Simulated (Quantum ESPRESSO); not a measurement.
# Work-function anisotropy of Pt, part 5 of 6

Wanted: work functions of Pt face by face, under two functionals.

Quantum ESPRESSO 7.5; plane-wave DFT, PBE, PseudoDojo norm-conserving pseudopotentials.

So far. Step 7 (Relaxing the ions of (100), PBE): The relaxation lowers the energy by 4 meV an atom. On the free atoms the largest force ends at 0.015 eV/Å. Step 11 (Potential by pp.x of (100)): On (100) the work function under LDA lies +0.38 eV from PBE's.

## 12. Relaxing the ions of (110), PBE

Level of this step: plane-wave DFT, PBE, GBRV ultrasoft pseudopotentials (Quantum ESPRESSO 7.5).

System of this step: Pt(110), 7 layers. The cell holds 7 atoms: 7 Pt. Its edges and angles: a = 3.920 Å, b = 2.772 Å, c = 24.316 Å, α = 90.0°, β = 90.0°, γ = 90.0°. It derives from Pt. Vacuum lies along c.

The input, 110.relax.in:

```
&control
  prefix = '110.relax'
  outdir = './out'
  pseudo_dir = './pseudo'
  nstep = 40
  forc_conv_thr = 0.001
  calculation = 'relax'
/
&system
  ibrav = 0
  nat = 7
  ntyp = 1
  ecutwfc = 40
  ecutrho = 200
  occupations = 'smearing'
  smearing = 'mv'
  degauss = 0.02
/
&electrons
  conv_thr = 1e-07
  mixing_beta = 0.4
  electron_maxstep = 120
  mixing_mode = 'local-TF'
/
&ions
/
ATOMIC_SPECIES
  Pt  195.0840  pt_pbe_v1.4.uspp.F.UPF
CELL_PARAMETERS angstrom
  3.92000000000000 0.00000000000000 0.00000000000000
  0.00000000000000 2.77185858225127 0.00000000000000
  0.00000000000000 0.00000000000000 24.31557574675380
ATOMIC_POSITIONS crystal
  Pt  0.000000000000 0.000000000000 0.329007220858
  Pt  0.500000000000 0.500000000000 0.386004813905
  Pt  0.000000000000 0.000000000000 0.443002406953 0 0 0
  Pt  0.500000000000 0.500000000000 0.500000000000 0 0 0
  Pt  0.000000000000 0.000000000000 0.556997593047 0 0 0
  Pt  0.500000000000 0.500000000000 0.613995186095
  Pt  0.000000000000 0.000000000000 0.670992779142
K_POINTS automatic
  8 12 1 0 0 0
```

Launch:

```bash
$ OMP_NUM_THREADS=1 mpirun -n 4 pw.x -nk 4 -in 110.relax.in > 110.relax.out
```

Log:

```text
[banner, memory and clock lines left out]
Program PWSCF v.7.5 starts

          URL

     Message from routine setup:
     using ibrav=0 with symmetry is DISCOURAGED, use correct ibrav instead

     G-vector sticks info

     bravais-lattice index     =            0
     lattice parameter (alat)  =       7.4077  a.u.
     unit-cell volume          =    1782.9464 (a.u.)^3
     number of atoms/cell      =            7
     number of atomic types    =            1
     number of electrons       =       112.00
     number of Kohn-Sham states=           67
     kinetic-energy cutoff     =      40.0000  Ry
     charge density cutoff     =     200.0000  Ry
     scf convergence threshold =      1.0E-07
     mixing beta               =       0.4000
     number of iterations used =            8  local-TF  mixing
     energy convergence thresh.=      1.0E-04
     force convergence thresh. =      1.0E-03
     Exchange-correlation=  SLA  PW   PBX  PBC
                           (   1   4   3   4   0   0   0)
     nstep                     =           40

     celldm(1)=   7.407726  celldm(2)=   0.000000  celldm(3)=   0.000000
     celldm(4)=   0.000000  celldm(5)=   0.000000  celldm(6)=   0.000000

     crystal axes: (cart. coord. in units of alat)
               a(1) = (   1.000000   0.000000   0.000000 )
               a(2) = (   0.000000   0.707107   0.000000 )
               a(3) = (   0.000000   0.000000   6.202953 )

     reciprocal axes: (cart. coord. in units 2 pi/alat)
               b(1) = (  1.000000  0.000000  0.000000 )
               b(2) = (  0.000000  1.414214  0.000000 )
               b(3) = (  0.000000  0.000000  0.161214 )

     PseudoPot. # 1 for Pt read from file:
     ./pseudo/pt_pbe_v1.4.uspp.F.UPF
     Pseudo is Ultrasoft + core correction, Zval = 16.0
     Generated by new atomic code, or converted to UPF format
     Using radial grid of  985 points,  6 beta functions with:
                l(1) =   0
                l(2) =   0
                l(3) =   1
                l(4) =   1
                l(5) =   2
                l(6) =   2
     Q(r) pseudized with  8 coefficients,  rinner =    1.300   1.300   1.300
                                                       1.300   1.300

     atomic species   valence    mass     pseudopotential
     Pt               16.00   195.08400     Pt( 1.00)

      8 Sym. Ops., with inversion, found

   Cartesian axes

     site n.     atom                  positions (alat units)
         1        Pt     tau(   1) = (   0.0000000   0.0000000   2.0408163  )
         2        Pt     tau(   2) = (   0.5000000   0.3535534   2.3943697  )
         3        Pt     tau(   3) = (   0.0000000   0.0000000   2.7479231  )
         4        Pt     tau(   4) = (   0.5000000   0.3535534   3.1014765  )
         5        Pt     tau(   5) = (   0.0000000   0.0000000   3.4550299  )
         6        Pt     tau(   6) = (   0.5000000   0.3535534   3.8085833  )
         7        Pt     tau(   7) = (   0.0000000   0.0000000   4.1621367  )

     number of k points=    35  Marzari-Vanderbilt smearing, width (Ry)=  0.0200
                       cart. coord. in units 2pi/alat
        k(    1) = (   0.0000000   0.0000000   0.0000000), wk =   0.0208333
        k(    2) = (   0.0000000   0.1178511   0.0000000), wk =   0.0416667
        k(    3) = (   0.0000000   0.2357023   0.0000000), wk =   0.0416667
        k(    4) = (   0.0000000   0.3535534   0.0000000), wk =   0.0416667
        k(    5) = (   0.0000000   0.4714045   0.0000000), wk =   0.0416667
        k(    6) = (   0.0000000   0.5892557   0.0000000), wk =   0.0416667
        k(    7) = (   0.0000000  -0.7071068   0.0000000), wk =   0.0208333
        k(    8) = (   0.1250000   0.0000000   0.0000000), wk =   0.0416667
        k(    9) = (   0.1250000   0.1178511   0.0000000), wk =   0.0833333
        k(   10) = (   0.1250000   0.2357023   0.0000000), wk =   0.0833333
        k(   11) = (   0.1250000   0.3535534   0.0000000), wk =   0.0833333
        k(   12) = (   0.1250000   0.4714045   0.0000000), wk =   0.0833333
        k(   13) = (   0.1250000   0.5892557   0.0000000), wk =   0.0833333
        k(   14) = (   0.1250000  -0.7071068   0.0000000), wk =   0.0416667
        k(   15) = (   0.2500000   0.0000000   0.0000000), wk =   0.0416667
        k(   16) = (   0.2500000   0.1178511   0.0000000), wk =   0.0833333
        k(   17) = (   0.2500000   0.2357023   0.0000000), wk =   0.0833333
        k(   18) = (   0.2500000   0.3535534   0.0000000), wk =   0.0833333
        k(   19) = (   0.2500000   0.4714045   0.0000000), wk =   0.0833333
        k(   20) = (   0.2500000   0.5892557   0.0000000), wk =   0.0833333
        k(   21) = (   0.2500000  -0.7071068   0.0000000), wk =   0.0416667
        k(   22) = (   0.3750000   0.0000000   0.0000000), wk =   0.0416667
        k(   23) = (   0.3750000   0.1178511   0.0000000), wk =   0.0833333
        k(   24) = (   0.3750000   0.2357023   0.0000000), wk =   0.0833333
        k(   25) = (   0.3750000   0.3535534   0.0000000), wk =   0.0833333
        k(   26) = (   0.3750000   0.4714045   0.0000000), wk =   0.0833333
        k(   27) = (   0.3750000   0.5892557   0.0000000), wk =   0.0833333
        k(   28) = (   0.3750000  -0.7071068   0.0000000), wk =   0.0416667
        k(   29) = (  -0.5000000   0.0000000   0.0000000), wk =   0.0208333
        k(   30) = (  -0.5000000   0.1178511   0.0000000), wk =   0.0416667
        k(   31) = (  -0.5000000   0.2357023   0.0000000), wk =   0.0416667
        k(   32) = (  -0.5000000   0.3535534   0.0000000), wk =   0.0416667
        k(   33) = (  -0.5000000   0.4714045   0.0000000), wk =   0.0416667
        k(   34) = (  -0.5000000   0.5892557   0.0000000), wk =   0.0416667
        k(   35) = (  -0.5000000  -0.7071068   0.0000000), wk =   0.0208333

     Dense  grid:    85213 G-vectors     FFT dimensions: (  36,  24, 216)

     Smooth grid:    60937 G-vectors     FFT dimensions: (  30,  24, 192)

     Initial potential from superposition of free atoms

     starting charge     108.4999, renormalised to     112.0000

     negative rho (up, down):  1.339E+00 0.000E+00
     Starting wfcs are   84 randomized atomic wfcs

     per-process dynamical memory:   134.3 Mb

     Self-consistent Calculation

     iteration #  1     ecut=    40.00 Ry     beta= 0.40
     Davidson diagonalization with overlap
     ethr =  1.00E-02,  avg # of iterations =  6.8

     negative rho (up, down):  1.266E+00 0.000E+00

     total energy              =   -1474.85659848 Ry
     estimated scf accuracy    <      19.98658974 Ry

[...]
2.9641   2.9651   3.2699   3.5950   3.6384   3.8816   4.0716   4.1187
     4.2925   4.3522   4.5236   4.6809   4.9389   5.3142   5.3220   5.5358
     5.7014   5.8747   6.0961   6.2681   7.5769   9.6752   9.9512  10.4723
    11.2576  11.4378  11.7016

          k = 0.0000 0.2357 0.0000 (  7607 PWs)   bands (ev):

   -47.1121 -47.0783 -47.0196 -46.9960 -46.9619 -46.9411 -46.9357 -46.8802
   -46.8582 -46.8582 -46.7891 -46.7529 -46.7498 -46.7204 -46.6513 -46.3545
   -46.3544 -46.2809 -46.2809 -46.0977 -46.0967  -3.0439  -1.9438  -0.7044
    -0.2422   0.1328   0.2043   0.5824   0.6956   0.7809   1.0290   1.3257
     1.3600   1.6075   1.6617   1.7354   2.0812   2.3889   2.5043   2.8356
     3.0407   3.1247   3.1454   3.3853   3.8058   3.9291   3.9864   4.0550
     4.4761   4.4887   4.7010   4.7982   4.8481   5.2600   5.3214   5.3459
     5.5013   6.0707   6.3107   6.3342   7.9908  10.3537  10.8882  11.1892
    11.7062  11.8842  12.6381

          k = 0.0000 0.3536 0.0000 (  7635 PWs)   bands (ev):

   -47.1214 -47.0446 -47.0200 -47.0169 -46.9960 -46.9895 -46.9223 -46.9176
   -46.9058 -46.8818 -46.8457 -46.7695 -46.7460 -46.7213 -46.6510 -46.4115
   -46.4111 -46.2861 -46.2861 -46.0908 -46.0899  -2.2470  -1.3181  -0.5559
     0.1345   0.1761   0.2354   0.5430   0.6638   0.8403   0.8928   0.9219
     1.1605   1.5750   1.5910   2.0743   2.2944   2.6898   2.7306   2.8531
     2.9590   2.9909   3.2166   3.6347   3.8558   4.0058   4.1899   4.2046
     4.2863   4.7734   4.8465   4.9901   5.1494   5.2923   5.3006   5.6117
     5.6452   6.1468   6.2820   6.6896   8.6139  10.9334  11.5683  12.1278
    12.3736  12.5817  12.9636

          k = 0.0000 0.4714 0.0000 (  7646 PWs)   bands (ev):

   -47.1380 -47.0746 -47.0705 -47.0298 -47.0034 -46.9797 -46.9684 -46.9269
   -46.9097 -46.8915 -46.8870 -46.7955 -46.7445 -46.7261 -46.6521 -46.4644
   -46.4635 -46.2915 -46.2915 -46.0842 -46.0834  -1.3196  -0.8114  -0.7025
    -0.1537  -0.1052   0.1233   0.4161   0.4336   0.7722   0.8959   1.0803
     1.1486   1.1720   1.6784   2.0191   2.1643   2.6089   2.9216   3.2717
     3.5549   3.5757   3.8989   3.9432   4.2072   4.2432   4.5465   4.5511
     4.6724   5.1404   5.1733   5.3788   5.4849   5.4873   5.6294   5.7181
     5.8221   6.0526   6.2886   7.1561   9.3380  10.7040  11.4734  11.8489
    12.4703  12.9960  13.2677

          k = 0.0000 0.5893 0.0000 (  7654 PWs)   bands (ev):

   -47.1556 -47.1172 -47.1090 -47.0684 -47.0277 -46.9613 -46.9413 -46.9291
   -46.9167 -46.9043 -46.8975 -46.8225 -46.7471 -46.7332 -46.6537 -46.4993
   -46.4978 -46.2957 -46.2957 -46.0795 -46.0788  -0.8987  -0.6300  -0.4436
    -0.4091  -0.2737  -0.1550   0.1700   0.4334   0.5074   0.8621   1.0044
     1.2110   1.3835   1.3901   1.7919   2.2281   2.3558   2.9695   3.4956
     3.9695   4.0341   4.1090   4.2553   4.7422   4.8999   5.0127   5.0766
     5.2133   5.4092   5.5733   5.6677   5.6765   5.7718   6.1384   6.2651
     6.3170   6.5654   6.6240   7.7491   9.2619   9.6636   9.8817  11.4794
    11.7485  13.7441  14.0324

          k = 0.0000-0.7071 0.0000 (  7666 PWs)   bands (ev):

   -47.1630 -47.1328 -47.1229 -47.0836 -47.0459 -46.9352 -46.9286 -46.9242
   -46.9233 -46.9097 -46.9094 -46.8355 -46.7492 -46.7369 -46.6544 -46.5110
   -46.5092 -46.2973 -46.2973 -46.0778 -46.0772  -0.9699  -0.6330  -0.4977
    -0.3001  -0.2519  -0.0102   0.0789   0.4132   0.4346   0.7647   0.8299
     1.2557   1.2773   1.6601   1.7070   2.0996   2.2910   2.9461   3.5175
     4.1099   4.2415   4.3591   4.3830   4.8439   4.8749   5.0737   5.2549
     5.3919   5.4091   5.6688   5.7720   5.8525   6.0076   6.1495   6.3399
     7.8185   7.8221   7.8959   8.1867   8.1937   8.2972   8.3170  11.2732
    11.3941  14.6322  14.8870

          k = 0.1250 0.0000 0.0000 (  7621 PWs)   bands (ev):

   -47.1275 -47.0925 -47.0514 -46.9830 -46.9336 -46.9009 -46.8994 -46.8715
   -46.7989 -46.7933 -46.7596 -46.7552 -46.7261 -46.7136 -46.6553 -46.2961
   -46.2961 -46.2781 -46.2780 -46.1027 -46.1017  -3.5616  -2.4507  -1.1945
    -0.7430  -0.3191  -0.1921  -0.0236   0.1748   0.9532   1.4800   1.6279
     1.7694   1.8120   2.1728   2.4119   2.4132   2.6056   2.6532   2.7196
     2.8237   2.9493   3.0202   3.4099   3.7344   3.7784   4.0144   4.1154
     4.2788   4.4020   4.4229   4.8291   5.0514   5.0901   5.3469   5.6069
     5.7354   6.0310   6.1638   6.1755   7.4474   7.9756   9.8576  10.1530
    10.4900  11.3100  11.4587

          k = 0.1250 0.1179 0.0000 (  7627 PWs)   bands (ev):

   -47.1254 -47.0874 -47.0459 -46.9827 -46.9322 -46.9160 -46.9067 -46.8814
   -46.8159 -46.8111 -46.7653 -46.7517 -46.7369 -46.7152 -46.6543 -46.3123
   -46.3123 -46.2787 -46.2785 -46.1010 -46.1000  -3.3800  -2.2747  -1.0365
    -0.5697  -0.1284  -0.1016   0.1159   0.3564   1.0116   1.3116   1.4814
     1.6060   1.7254   2.0639   2.1869   2.4118   2.5199   2.5950   2.7990
     2.8543   2.9665   2.9803   3.4868   3.6077   3.8579   3.8805   4.2038
     4.3033   4.3384   4.4407   4.8903   5.0152   5.2377   5.3369   5.5601
     5.7612   5.7834   5.9784   6.2700   7.6719   8.6777  10.0140  10.4422
    10.6316  11.4921  11.6231

          k = 0.1250 0.2357 0.0000 (  7629 PWs)   bands (ev):

   -47.1221 -47.0736 -47.0302 -46.9853 -46.9548 -46.9459 -46.9287 -46.8864
   -46.8614 -46.8543 -46.7980 -46.7506 -46.7465 -46.7187 -46.6524 -46.3552
   -46.3551 -46.2809 -46.2808 -46.0964 -46.0955  -2.8653  -1.7953  -0.6749
    -0.1533   0.1879   0.2833   0.4006   0.6973   0.9850   1.0772   1.2573
     1.2841   1.5738   1.8009   1.8894   2.3393   2.3749   2.4293   2.8181
     2.8481   2.9952   3.1884   3.4786   3.5244   3.7732   4.0423   4.1216
     4.1649   4.3377   4.7221   4.7735   5.1291   5.2331   5.2880   5.5677
     5.6346   5.9077   6.0374   6.5291   8.1930   9.9575  10.4381  11.0465
    11.1088  12.0265  12.0557

          k = 0.1250 0.3536 0.0000 (  7624 PWs)   bands (ev):

   -47.1236 -47.0629 -47.0165 -47.0081 -46.9953 -46.9875 -46.9279 -46.9202
   -46.9023 -46.8841 -46.8453 -46.7661 -46.7433 -46.7213 -46.6513 -46.4113
   -46.4110 -46.2846 -46.2846 -46.0904 -46.0896  -2.1117  -1.1750  -0.4651
     0.1993   0.2033   0.3620   0.6174   0.6947   0.8497   0.9108   1.0584
     1.2661   1.5652   1.6051   2.0083   2.3621   2.5612   2.5917   2.7489
     2.7709   2.9044   3.3562   3.7576   3.7796   4.0065   4.0368   4.1633
     4.2348   4.4399   4.7931   5.1253   5.1319   5.2347   5.3584   5.6926
     5.8708   5.9961   6.0307   7.0277   8.8857  11.0400  11.2304  11.7211
    11.8652  12.6484  12.7797

          k = 0.1250 0.4714 0.0000 (  7635 PWs)   bands (ev):

   -47.1344 -47.0881 -47.0734 -47.0313 -47.0108 -46.9782 -46.9676 -46.9270
   -46.9204 -46.8894 -46.8776 -46.7891 -46.7427 -46.7238 -46.6518 -46.4635
   -46.4628 -46.2889 -46.2889 -46.0845 -46.0838  -1.2835  -0.6893  -0.5833
    -0.0622  -0.0497   0.2748   0.4296   0.5159   0.6188   0.9025   1.1863
     1.2549   1.5079   1.6138   2.0684   2.2428   2.6250   2.6655   3.0439
     3.3491   3.5367   3.7578   3.8751   3.9456   4.3177   4.4929   4.5144
     4.8736   4.9069   5.2333   5.3695   5.4349   5.4862   5.5358   5.7880
     5.9128   6.0259   6.0518   7.7080   9.6532  10.9905  11.6943  11.9832
    12.4448  12.6588  13.0244

          k = 0.1250 0.5893 0.0000 (  7640 PWs)   bands (ev):

   -47.1493 -47.1209 -47.1160 -47.0704 -47.0482 -46.9595 -46.9525 -46.9252
   -46.9219 -46.9004 -46.8895 -46.8144 -46.7438 -46.7274 -46.6535 -46.4983
   -46.4970 -46.2924 -46.2924 -46.0804 -46.0797  -0.7714  -0.5911  -0.5114
    -0.3136  -0.2306   0.0151   0.1389   0.3131   0.5831   0.7652   1.1964
     1.3551   1.4092   1.6672   2.0285   2.2137   2.5427   2.9473   3.1882
     3.6798   3.7782   4.0672   4.2751   4.3610   4.7613   4.8141   5.0978
     5.2508   5.3480   5.4101   5.5417   5.7148   5.9526   6.0134   6.0332
     6.4467   6.5587   6.8770   8.5211   9.3764  10.1143  10.1225  11.6336
    11.9710  13.5309  13.5537

          k = 0.1250-0.7071 0.0000 (  7640 PWs)   bands (ev):

   -47.1561 -47.1337 -47.1316 -47.0858 -47.0655 -46.9557 -46.9389 -46.9163
   -46.915
[key lines of the parts left out:]
total energy              =   -1474.67466749 Ry
the Fermi energy is     5.8181 ev
convergence has been achieved in  10 iterations
```

Wall time 38 min (4 MPI ranks of AMD EPYC 7571, shared host); peak memory 0.99 GiB; 2.5 h of CPU time.

The steps of the relaxation:

| step | energy less that of the first step (eV) | largest force (eV/Å) |
| --- | --- | --- |
| 1 | 0.0000 | 1.1505 |
| 2 | -0.0586 | 0.9189 |
| 3 | -0.1073 | 0.6750 |
| 4 | -0.1519 | 0.3418 |
| 5 | -0.1661 | 0.1085 |
| 6 | -0.1670 | 0.1143 |
| 7 | -0.1681 | 0.0985 |
| 8 | -0.1694 | 0.0513 |
| 9 | -0.1698 | 0.0146 |

The atoms that moved most (Å):

| atom | dx | dy | dz | length |
| --- | --- | --- | --- | --- |
| Pt2 | 0.000 | 0.000 | -0.146 | 0.146 |
| Pt6 | 0.000 | 0.000 | 0.146 | 0.146 |
| Pt7 | 0.000 | 0.000 | -0.028 | 0.028 |
| Pt1 | 0.000 | 0.000 | 0.028 | 0.028 |

The relaxation lowers the energy by 24 meV an atom. On the free atoms the largest force ends at 0.015 eV/Å.

Read from the output:

* free energy: -20063.9726 eV
* Fermi energy: 5.805 eV

(Part 5 of 6 ends here.)

[Logs are printed without paths, hosts, clocks, repeated set-up lines and the standing remarks that a program may print on its own settings, such as how far it seeks lower states.]

[Hosts, paths, dates, database ids (printed as entryN), source tags and the programs' standing remarks are cut or masked in the printed files.]

[Maps of the electrostatic potential energy from the unnamed code leave out the sawtooth potential of an applied field or a dipole correction, so their vacuum need not be flat; planar profiles and work functions include it.]
